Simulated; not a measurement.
# Simulated STM of Pb(531), part 2 of 3

Aim: Tersoff-Hamann images and vacuum spectra of Pb(531).

Plane-wave DFT, PBE-D3(BJ), built-in PAW (the session's first sound run).

So far, work function, upper face (eV): step 2 (relaxation) 3.69.

### 3. Band densities for the images

This step: plane-wave DFT, PBE-D3(BJ), built-in PAW; Tersoff-Hamann images.

In the Tersoff-Hamann model the current follows the density of the states between the Fermi level and the bias, at the tip's place. That density is a faint tail, so the mesh is dense, empty bands are added and converged tightly, and narrow windows give the spectrum.

input.yaml

```yaml
crystal:
  lattice:
    - [6.06248711, 0.0, 0.0]
    - [-1.01041452, 5.97769291, 0.0]
    - [0.0, 0.0, 25.3670271218]
  atoms:
    - { symbol: Pb, position: [0.77142857, 0.62857143, 0.3350806525] }
    - { symbol: Pb, position: [0.02857143, 0.17142857, 0.368064522] }
    - { symbol: Pb, position: [0.28571429, 0.71428571, 0.4010483915] }
    - { symbol: Pb, position: [0.5526895281, 0.2649539126, 0.4284734727] }
    - { symbol: Pb, position: [0.8035267528, 0.8089191389, 0.4632938332] }
    - { symbol: Pb, position: [0.0676902468, 0.3396009708, 0.4974113251] }
    - { symbol: Pb, position: [0.3270380379, 0.8799054888, 0.529865023] }
    - { symbol: Pb, position: [0.5886998029, 0.4250678075, 0.5625709149] }
    - { symbol: Pb, position: [0.8371961383, 0.9684470124, 0.5971371367] }
    - { symbol: Pb, position: [0.1108403926, 0.5197664845, 0.6252395877] }
    - { symbol: Pb, position: [0.3499905647, 0.0733807655, 0.656469205] }
kpoints:
  mp_grid: { grid: [10, 10, 1] }
hamiltonian:
  xc: pbe
  dispersion: d3bj
scf:
  occupations: { method: fermi_dirac, width: 0.05 }
  convergence: { dr2_threshold: 1.0e-09 }
  n_extra_bands: 23
efield:
  axis: 3
  dipole_correction: true
  ramp_position: 0.97
  ramp_width: 0.06
output:
  band_densities:
    - { e_range: [-0.3, 0] }
    - { e_range: [-1.0, 0] }
    - { e_range: [-2.0, 0] }
    - { e_range: [0, 0.3] }
    - { e_range: [0, 1.0] }
    - { e_range: [0, 2.0] }
    - { e_range: [-2.0, -1.8] }
    - { e_range: [-1.8, -1.6] }
    - { e_range: [-1.6, -1.4] }
    - { e_range: [-1.4, -1.2] }
    - { e_range: [-1.2, -1.0] }
    - { e_range: [-1.0, -0.8] }
    - { e_range: [-0.8, -0.6] }
    - { e_range: [-0.6, -0.4] }
    - { e_range: [-0.4, -0.2] }
    - { e_range: [-0.2, 0.0] }
    - { e_range: [0.0, 0.2] }
    - { e_range: [0.2, 0.4] }
    - { e_range: [0.4, 0.6] }
    - { e_range: [0.6, 0.8] }
    - { e_range: [0.8, 1.0] }
    - { e_range: [1.0, 1.2] }
    - { e_range: [1.2, 1.4] }
    - { e_range: [1.4, 1.6] }
    - { e_range: [1.6, 1.8] }
    - { e_range: [1.8, 2.0] }
  band_residual_tolerance: 0.0001
  dos: { projected: true, e_range: [-5, 4] }
  write_potential: true
  write_density: true
  volumetric_format: npy
```

The run is started by

```
$ dft run input.yaml --threads 4 --pin off --max-ram 6144MiB --backend cpu --events-out ev --progress --plain --runs-dir out
```

Numbers of over 12 decimals in the logs are rounded to 6 here.

What it wrote:

```text
[...]
Crystal: 11 atoms, lattice volume = 919.293 Å³
Basis set: ecut = 420 eV, 17915 PW (Γ)
Bands: 100, of which v1, the nominal top of the filled ones, is band 77 counted from 1 (76 counted from 0)
Symmetry: 1 space group operations
[...]
k-points: 52 of 100 (time reversal used)
[...]
SCF iter   1: F=—  HF=-130972.198046 eV  |F-HF|=—  |Δ(HF+E_count)|=         —  Δρ=9.06e-4  dr2=2.74e-2  ethr=1.77e-3  p=-0.004 e·Å  D=-8.53e-4 V/Å  ΔV_dip=0.02 eV  dr2_dipole=4.38e-6  V_vac-E_F(+/−)=3.60/3.58 eV  ⟨swp⟩=6.8  Hψ=21389  notcnv=0  defer=346
[...]
SCF iter   9: F=-130972.201181 eV  HF=-130972.201181 eV  |F-HF|=7.28e-11  |Δ(HF+E_count)|=   1.59e-9  Δρ=1.23e-7  dr2=2.50e-10  ethr=1.00e-12  p=-0.004 e·Å  D=-7.79e-4 V/Å  ΔV_dip=0.02 eV  dr2_dipole=2.73e-13  V_vac-E_F(+/−)=3.70/3.68 eV  ⟨swp⟩=17.0  Hψ=27424  notcnv=0
SCF 1 converged in 9 iterations: F = -130972.201181 eV  dr2 = 2.50e-10
[...]
WARN: The output density's exchange-correlation potential varies sharply where the density is thin. Do not read a vacuum level from v_tot or v_xc, or from such a field of the output density. On a cell that repeats whose density bears no net charge and no dipole along the vacuum's axis use v_es (v_loc + v_h of the components); under efield.dipole_correction with no amplitude use v_es + v_field, which holds any externa [...]
SCF converged after 9 iterations
Free energy (F): -130972.201181 eV
[...]
Internal energy: -130972.152526 eV  (E = F + TS)
E sigma→0 (E₀):  -130972.176854 eV
Entropy (-TS):   -0.048655 eV (-4.423 meV/atom)
Fermi energy:    1.636406 eV
Dipole field:    D = -0.000780 V/Å  (p = -0.003961 e·Å, saw-weighted, corrected)
Work function:   Φ+ = 3.7030 eV   Φ− = 3.6832 eV
[...]
--- Band table (eV; the first three rows and the last of 52) ---
  k-point 0: bands = [... 73 lower, 0.1843, 0.3997, 0.4805, 1.3960, 1.6429, 1.8895, 2.0316, 2.1840, ... 19 higher]
  k-point 1: bands = [... 73 lower, 0.1257, 0.4426, 0.7589, 1.2203, 1.6486, 1.8488, 2.0313, 2.2648, ... 19 higher]
  k-point 2: bands = [... 73 lower, 0.2354, 0.7230, 0.8911, 1.0607, 1.7281, 1.8198, 2.0731, 2.1661, ... 19 higher]
  k-point 51: bands = [... 73 lower, 1.0170, 1.4109, 1.5726, 1.6479, 1.9936, 2.3224, 2.5945, 2.9550, ... 19 higher]
--- Band densities, each state counted as filled ---
  window                                       electrons  max residual (eV)  cut levels
  e_range: [-0.3, 0]                            1.480000             5.2e-6           0
  e_range: [-1, 0]                              6.420000             5.2e-6           0
  e_range: [-2, 0]                             13.100000             5.2e-6           0
  e_range: [0, 0.3]                             1.900000             4.8e-5           0
  e_range: [0, 1]                               6.860000             4.9e-5           0
  e_range: [0, 2]                              15.140000             4.9e-5           0
  e_range: [-2, -1.8]                           1.460000             1.5e-6           0
  e_range: [-1.8, -1.6]                         1.320000             1.4e-6           0
  e_range: [-1.6, -1.4]                         1.640000             1.4e-6           0
  e_range: [-1.4, -1.2]                         1.060000             1.4e-6           0
  e_range: [-1.2, -1]                           1.200000             1.4e-6           0
  e_range: [-1, -0.8]                           1.700000             1.2e-6           0
  e_range: [-0.8, -0.6]                         1.420000             2.3e-6           0
  e_range: [-0.6, -0.4]                         1.180000             2.2e-6           0
  e_range: [-0.4, -0.2]                         1.240000             2.4e-6           0
  e_range: [-0.2, 0]                            0.880000             5.2e-6           0
  e_range: [0, 0.2]                             1.340000             4.0e-5           0
  e_range: [0.2, 0.4]                           1.480000             4.8e-5           0
  e_range: [0.4, 0.6]                           1.260000             4.9e-5           0
  e_range: [0.6, 0.8]                           1.240000             3.5e-5           0
  e_range: [0.8, 1]                             1.540000             3.5e-5           0
  e_range: [1, 1.2]                             1.320000             3.5e-5           0
  e_range: [1.2, 1.4]                           1.860000             3.5e-5           0
  e_range: [1.4, 1.6]                           1.780000             3.0e-5           0
  e_range: [1.6, 1.8]                           1.520000             2.8e-5           0
  e_range: [1.8, 2]                             1.800000             3.5e-5           0
```

Elapsed: 3.2 min, on 4 threads of Arm Neoverse V2, shared host; peak memory 5.6 GiB.

In the SCF lines HF is the Harris–Foulkes energy and dr2 the Hartree energy of the density residual, in eV; the loop may stop once dr2 is under the threshold and the program's other checks hold. Hψ counts applications of the Hamiltonian.

Numbers from this step:

```
energy at zero smearing   : -130972.1769 eV
work function, upper face : 3.703 eV
dipole along the normal   : -0.003961 e·Å
decay constant at -0.3 V  : 1.055 Å⁻¹
decay constant at -1 V    : 1.105 Å⁻¹
decay constant at -2 V    : 1.132 Å⁻¹
decay constant at +0.3 V  : 0.9901 Å⁻¹
decay constant at +1 V    : 0.9547 Å⁻¹
decay constant at +2 V    : 0.8413 Å⁻¹
```

Tip height over the top atom over a1 and a2. Constant current at the density 1.993e-06 e/Å^3, sample bias +0.3 V.

Values in Å, 12 rows by 16 columns, each cell a mean:
```
4.95 5.05 5.15 5.21 5.25 5.27 5.26 5.22 5.17 5.08 4.98 4.86 4.77 4.74 4.78 4.87
4.91 5.00 5.09 5.16 5.19 5.20 5.19 5.15 5.08 4.99 4.89 4.78 4.70 4.68 4.73 4.82
4.85 4.94 5.02 5.08 5.11 5.12 5.10 5.05 4.98 4.88 4.78 4.68 4.62 4.62 4.68 4.77
4.80 4.88 4.96 5.00 5.03 5.03 5.01 4.96 4.89 4.79 4.70 4.61 4.56 4.57 4.64 4.72
4.76 4.84 4.91 4.95 4.98 4.98 4.96 4.91 4.85 4.76 4.67 4.59 4.55 4.56 4.62 4.70
4.76 4.83 4.90 4.95 4.98 4.99 4.98 4.93 4.88 4.80 4.72 4.65 4.60 4.59 4.64 4.70
4.79 4.86 4.94 5.00 5.03 5.05 5.05 5.02 4.97 4.89 4.82 4.73 4.67 4.65 4.67 4.73
4.84 4.92 5.01 5.07 5.12 5.14 5.14 5.12 5.07 5.00 4.92 4.83 4.75 4.71 4.72 4.78
4.90 4.98 5.08 5.15 5.20 5.22 5.23 5.20 5.16 5.08 5.00 4.90 4.81 4.76 4.77 4.83
4.94 5.03 5.13 5.21 5.26 5.28 5.29 5.26 5.22 5.14 5.05 4.94 4.85 4.80 4.81 4.87
4.97 5.07 5.17 5.24 5.29 5.31 5.31 5.28 5.23 5.15 5.06 4.95 4.85 4.80 4.82 4.89
4.97 5.07 5.17 5.24 5.28 5.30 5.30 5.26 5.21 5.12 5.03 4.91 4.82 4.78 4.81 4.88
```
Columns: a1 from 0 to 0.978; rows upwards: a2 from 0 to 0.978.

Tip height over the top atom over a1 and a2. Constant current at the density 2.087e-04 e/Å^3, sample bias -1 V.

Values in Å, 12 rows by 16 columns, each cell a mean:
```
2.98 3.13 3.27 3.36 3.41 3.42 3.39 3.31 3.21 3.04 2.86 2.67 2.55 2.55 2.68 2.84
2.93 3.07 3.19 3.26 3.30 3.30 3.26 3.16 3.04 2.86 2.68 2.52 2.45 2.50 2.64 2.80
2.87 2.98 3.08 3.13 3.15 3.12 3.06 2.95 2.81 2.61 2.45 2.34 2.35 2.45 2.61 2.75
2.82 2.90 2.97 3.00 2.99 2.94 2.85 2.71 2.55 2.36 2.24 2.21 2.29 2.43 2.59 2.72
2.80 2.86 2.90 2.91 2.88 2.81 2.71 2.55 2.40 2.23 2.15 2.18 2.30 2.45 2.61 2.72
2.80 2.86 2.89 2.90 2.87 2.81 2.73 2.60 2.47 2.32 2.24 2.26 2.36 2.49 2.63 2.73
2.81 2.87 2.93 2.95 2.96 2.93 2.88 2.80 2.70 2.56 2.45 2.40 2.43 2.52 2.64 2.74
2.83 2.92 3.00 3.06 3.10 3.11 3.09 3.03 2.95 2.81 2.68 2.56 2.51 2.55 2.64 2.74
2.86 2.98 3.11 3.19 3.25 3.28 3.27 3.22 3.14 3.00 2.86 2.70 2.59 2.57 2.65 2.76
2.92 3.06 3.21 3.31 3.37 3.41 3.40 3.34 3.26 3.12 2.97 2.78 2.64 2.59 2.66 2.79
2.97 3.13 3.27 3.38 3.44 3.47 3.46 3.40 3.31 3.16 3.00 2.80 2.65 2.60 2.68 2.83
2.99 3.15 3.29 3.39 3.45 3.47 3.45 3.38 3.28 3.12 2.95 2.75 2.61 2.58 2.69 2.85
```
Columns: a1 from 0 to 0.978; rows upwards: a2 from 0 to 0.978.

Tip height over the top atom over a1 and a2. Constant current at the density 2.848e-04 e/Å^3, sample bias -2 V.

Ten even steps from '_' (2.17 Å) to '@' (3.47 Å):
```
++**##%%%%@@@@@@@@@@@@%%%%##**++==--------==++
++**##%%%%@@@@@@@@@@%%%%##**++==----::::--==++
++**####%%%%%%%%%%%%%%####**++==--::::::--====
++++**####%%%%%%%%####****++==--::::..::::--==
==++****############****++==--::......::::--==
==++++******##******++++==--::..........::--==
==++++**********++++====--::..______....::--==
====++++++++++++++====--::..________....::--==
====++++++++++++====--::....________....::--==
====++++++++++++====--::....________..::::--==
====++++++++++++====----::....______..::::--==
====++++++++++++++====----::..........::----==
==++++++++++++++++++++====--::::....::::----==
==++++++**************++++==----::::::::----==
==++++******########******++==----::::::----==
==++****########%%######****++==----::::----==
==++**####%%%%%%%%%%%%%%##****++==----------==
++++**##%%%%%%@@@@@@%%%%%%##**++==--------====
++**####%%%%@@@@@@@@@@%%%%##****++==------====
++**##%%%%@@@@@@@@@@@@@@%%####**++==------==++
++**##%%%%@@@@@@@@@@@@@@%%####**++==------==++
++**##%%%%@@@@@@@@@@@@@@%%##****++==------==++
++**##%%%%@@@@@@@@@@@@%%%%##**++==--------==++
```
Columns: a1 from 0 to 0.978; rows upwards: a2 from 0 to 0.978.

Tip height over the top atom over a1 and a2. Constant current at the density 3.088e-06 e/Å^3, sample bias -2 V.

Ten even steps from '0' (4.60 Å) to '9' (5.30 Å):
```
56788999999876644322345
56778899998876543222334
56678888888765432212234
45677888877654322111234
45667777776554321111234
44566666665443210001123
34556666554432100000123
34455555544321100000123
33445555443321000000122
33444554443321100000122
33444555444322100001122
33445555544432211111123
34455555555443221111223
34455666666554332212223
44556677776655433222233
45567778877766543322234
45677888888776554333334
55678889998877654333334
56778899999887654433344
56788999999987654433345
56788999999987654433345
56788999999887654333345
56788999999887654332345
```
Columns: a1 from 0 to 0.978; rows upwards: a2 from 0 to 0.978.

Density over a1 and a2. Constant height 5 Å over the top atom, sample bias -1 V.

Values in units of 1e-6 e/Å³, 12 rows by 16 columns, each cell a mean:
```
2.6 3.2 3.8 4.3 4.7 4.7 4.5 4.0 3.4 2.7 2.2 1.8 1.6 1.6 1.8 2.2
2.4 2.9 3.4 3.8 4.0 4.0 3.8 3.3 2.8 2.2 1.8 1.5 1.4 1.4 1.7 2.0
2.2 2.6 2.9 3.2 3.3 3.2 3.0 2.6 2.2 1.8 1.5 1.3 1.2 1.3 1.6 1.9
2.0 2.3 2.5 2.7 2.7 2.6 2.4 2.0 1.7 1.4 1.2 1.1 1.1 1.3 1.5 1.7
1.9 2.1 2.3 2.4 2.4 2.3 2.1 1.8 1.6 1.3 1.2 1.1 1.2 1.3 1.5 1.7
1.8 2.0 2.2 2.3 2.3 2.3 2.1 1.9 1.7 1.5 1.3 1.2 1.2 1.3 1.5 1.7
1.9 2.1 2.4 2.5 2.6 2.6 2.5 2.3 2.1 1.8 1.6 1.4 1.4 1.4 1.6 1.7
2.1 2.4 2.7 3.0 3.2 3.2 3.1 2.9 2.6 2.2 1.9 1.7 1.6 1.6 1.7 1.9
2.3 2.7 3.2 3.6 3.9 4.0 3.9 3.6 3.2 2.7 2.3 1.9 1.7 1.7 1.8 2.0
2.5 3.0 3.6 4.1 4.5 4.7 4.6 4.3 3.8 3.1 2.6 2.1 1.8 1.7 1.9 2.2
2.6 3.2 3.9 4.5 5.0 5.1 5.0 4.5 4.0 3.2 2.6 2.1 1.8 1.7 1.9 2.2
2.7 3.3 4.0 4.6 5.0 5.1 4.9 4.4 3.8 3.0 2.4 2.0 1.7 1.7 1.9 2.2
```
Columns: a1 from 0 to 0.978; rows upwards: a2 from 0 to 0.978.

Local density of states 4 A over the top atom against energy, zero at the Fermi level; values in e/(Å³ eV):

| energy (eV) | mean over the cell | over Pb (atom 11) |
| --- | --- | --- |
| -1.90 | 5.1e-6 | 1.5e-5 |
| -1.70 | 6.3e-6 | 1.6e-5 |
| -1.50 | 9.2e-6 | 2.4e-5 |
| -1.30 | 4.9e-6 | 1.4e-5 |
| -1.10 | 7.9e-6 | 2.0e-5 |
| -0.90 | 2.0e-5 | 4.3e-5 |
| -0.70 | 1.8e-5 | 4.6e-5 |
| -0.50 | 2.1e-5 | 5.5e-5 |
| -0.30 | 3.2e-5 | 8.0e-5 |
| -0.10 | 2.7e-5 | 7.0e-5 |
| 0.10 | 5.7e-5 | 1.4e-4 |
| 0.30 | 5.1e-5 | 1.1e-4 |
| 0.50 | 6.3e-5 | 1.6e-4 |
| 0.70 | 5.3e-5 | 1.2e-4 |
| 0.90 | 7.4e-5 | 1.7e-4 |
| 1.10 | 8.2e-5 | 2.1e-4 |
| 1.30 | 1.6e-4 | 3.4e-4 |
| 1.50 | 1.5e-4 | 3.5e-4 |
| 1.70 | 1.9e-4 | 3.9e-4 |
| 1.90 | 3.1e-4 | 5.8e-4 |

States from -2 to 0 eV. Planar mean of the window's density against height over the top atom:

| height over the top atom (Å) | planar mean of the window's density (e/Å³) |
| --- | --- |
| 1.50 | 0.00687 |
| 1.75 | 0.00420 |
| 2.00 | 0.00251 |
| 2.25 | 0.00147 |
| 2.50 | 8.6e-4 |
| 2.75 | 5.0e-4 |
| 3.00 | 2.8e-4 |
| 3.25 | 1.6e-4 |
| 3.50 | 9.3e-5 |
| 3.75 | 5.3e-5 |
| 4.00 | 3.0e-5 |
| 4.25 | 1.7e-5 |
| 4.50 | 9.7e-6 |
| 4.75 | 5.5e-6 |
| 5.00 | 3.1e-6 |
| 5.25 | 1.7e-6 |
| 5.50 | 9.9e-7 |
| 5.75 | 5.6e-7 |
| 6.00 | 3.2e-7 |
| 6.25 | 1.8e-7 |
| 6.50 | 1.0e-7 |
| 6.75 | 5.9e-8 |
| 7.00 | 3.4e-8 |

Projected DOS per atom over height of the atomic layer and energy from the Fermi level. Layers: Pb Pb Pb Pb Pb Pb Pb Pb Pb Pb Pb from below.

Ten even steps from '_' (0.00 states/eV) to '@' (1.12 states/eV), each cell a mean:
```
++********##********++
++******++++++**++**++
++********++++********
##**++**##++****++****
@@####******##**####@@
%%##++**++**++++++####
@@##++**++**++**++##%%
**++++====--==--++++**
%%++**--==------##++%%
%%++==----==----==++%%
**++--------------++**
%%**++++==--====++**%%
**++++====----==++==**
++**++**++++++**++**++
==++****************==
==**####%%##%%####**++
::--====++++++====----
..::::::--------::::..
____............______
______________________
______________________
______________________
```
Columns: height of the atomic layer (Å) from 8.5 to 16.7 (not evenly spaced); rows upwards: energy from the Fermi level (eV) from -4.97 to 3.92.

Band density in the cb plane at fractional x = 0.804, with atoms of Pb within 0.2 Å of it.

Ten steps, logarithmic in the rise over the least value, from '0' (0.00 × 1e-2 Å⁻³) to '9' (1.82 × 1e-2 Å⁻³), each cell a mean:
```
11234566666666666666556767776765432110000000
12345677766666656667655676667765432100000000
12456788777766567777655667777765432100000000
23467887667877657767654556677654322100000000
23568877767887766667654445566554322100000000
23578879987887766666544455555554322100000000
23568878977987666665555555555554332110000000
23467876678887655555555666655554432110000000
12456777888876655566556666655554432110000000
12345677777766555666655666655554432110000000
11234566776666556666655555555554432110000000
01234556666666666666655566555544332110000000
01223456666677666666555666655544332110000000
01123456666777766555556676655554332110000000
01223456666777766555456776555554432110000000
01234456666677666665456776765665432110000000
```
Columns run along c (16.0 Å, from fractional 0.22 to 0.85 of the cell), rows up along b (6.1 Å). Atoms in or near the plane, at fractional coordinates: Pb at (0.34, 0.63), Pb at (0.46, 0.81), Pb at (0.60, 0.97).

Band density in the cb plane at fractional x = 0.804, with atoms of Pb within 0.2 Å of it.

Values in units of 1e-2 Å⁻³, 9 rows by 16 columns, each cell a mean:
```
0.1 0.5 1.6 2.0 1.6 1.4 1.9 1.7 2.6 2.4 1.9 1.0 0.2 0.0 0.0 0.0
0.2 1.2 3.1 2.7 1.9 1.6 1.7 1.9 1.8 2.0 1.9 0.7 0.2 0.0 0.0 0.0
0.3 2.1 3.0 2.1 2.4 1.7 2.1 1.5 0.9 1.4 1.2 0.6 0.1 0.0 0.0 0.0
0.3 2.2 3.2 2.8 2.5 1.5 1.7 1.0 1.1 1.3 1.2 0.6 0.1 0.0 0.0 0.0
0.2 1.4 2.8 2.7 2.3 1.0 1.0 1.1 1.7 1.4 1.3 0.7 0.2 0.0 0.0 0.0
0.1 0.6 2.0 2.7 1.9 1.0 1.1 1.2 1.4 1.2 1.2 0.7 0.2 0.0 0.0 0.0
0.1 0.3 1.2 2.1 2.2 1.4 1.0 1.0 1.1 1.1 1.1 0.6 0.2 0.0 0.0 0.0
0.0 0.2 0.9 2.0 2.6 1.7 0.9 0.8 1.5 1.6 1.4 0.7 0.2 0.0 0.0 0.0
0.0 0.3 1.0 1.8 2.1 1.7 1.3 1.0 2.4 1.9 1.7 1.0 0.2 0.0 0.0 0.0
```
Columns run along c (16.0 Å, from fractional 0.22 to 0.85 of the cell), rows up along b (6.1 Å). Atoms in or near the plane, at fractional coordinates: Pb at (0.34, 0.63), Pb at (0.46, 0.81), Pb at (0.60, 0.97).

Band density in the cb plane at fractional x = 0.804, with atoms of Pb within 0.2 Å of it.

Ten steps, logarithmic in the rise over the least value, from '0' (0.00 Å⁻³) to '9' (0.10 Å⁻³), each cell a mean:
```
01234567777777777788778878987876532110000000
11345678888777777788878887877876432100000000
12356788888888778788877888788765432100000000
12457888778888878888877778887765422100000000
13468888866888877788766677777654321100000000
13468879985888788887766677776654322100000000
13468878976887777777667777777655432100000000
12457887778877766666677778777665432100000000
12356788888877666667777788777665432100000000
11345678888877766777777777777665432100000000
01234567888877777777777777776655432110000000
01124567788887777777666777776655432110000000
01123456788888777666666777777665432110000000
00123456778888777666667777777765432110000000
00123456778887777766667887777776432110000000
01123566777777777777777877887876532110000000
```
Columns run along c (16.0 Å, from fractional 0.22 to 0.85 of the cell), rows up along b (6.1 Å). Atoms in or near the plane, at fractional coordinates: Pb at (0.34, 0.63), Pb at (0.46, 0.81), Pb at (0.60, 0.97).

By hand: a state at energy E under a flat barrier decays with κ = 0.512 √(barrier in eV) Å⁻¹. For the window at +0.3 V the mean barrier is 3.70 − (+0.15) = 3.55 eV, so κ = 0.97 Å⁻¹ for states at the zone centre; the fit gives 0.99 Å⁻¹. It is larger, as for states with momentum along the surface, which decay faster.

Over the biases and setpoints the corrugation runs from 0.67 to 1.7 Å.

[end of part 2 of 3]

[Logs are printed without paths, hosts, clocks, repeated set-up lines and the standing remarks that a program may print on its own settings, such as how far it seeks lower states.]

[Hosts, paths, dates, database ids (printed as entryN), source tags and the programs' standing remarks are cut or masked in the printed files.]
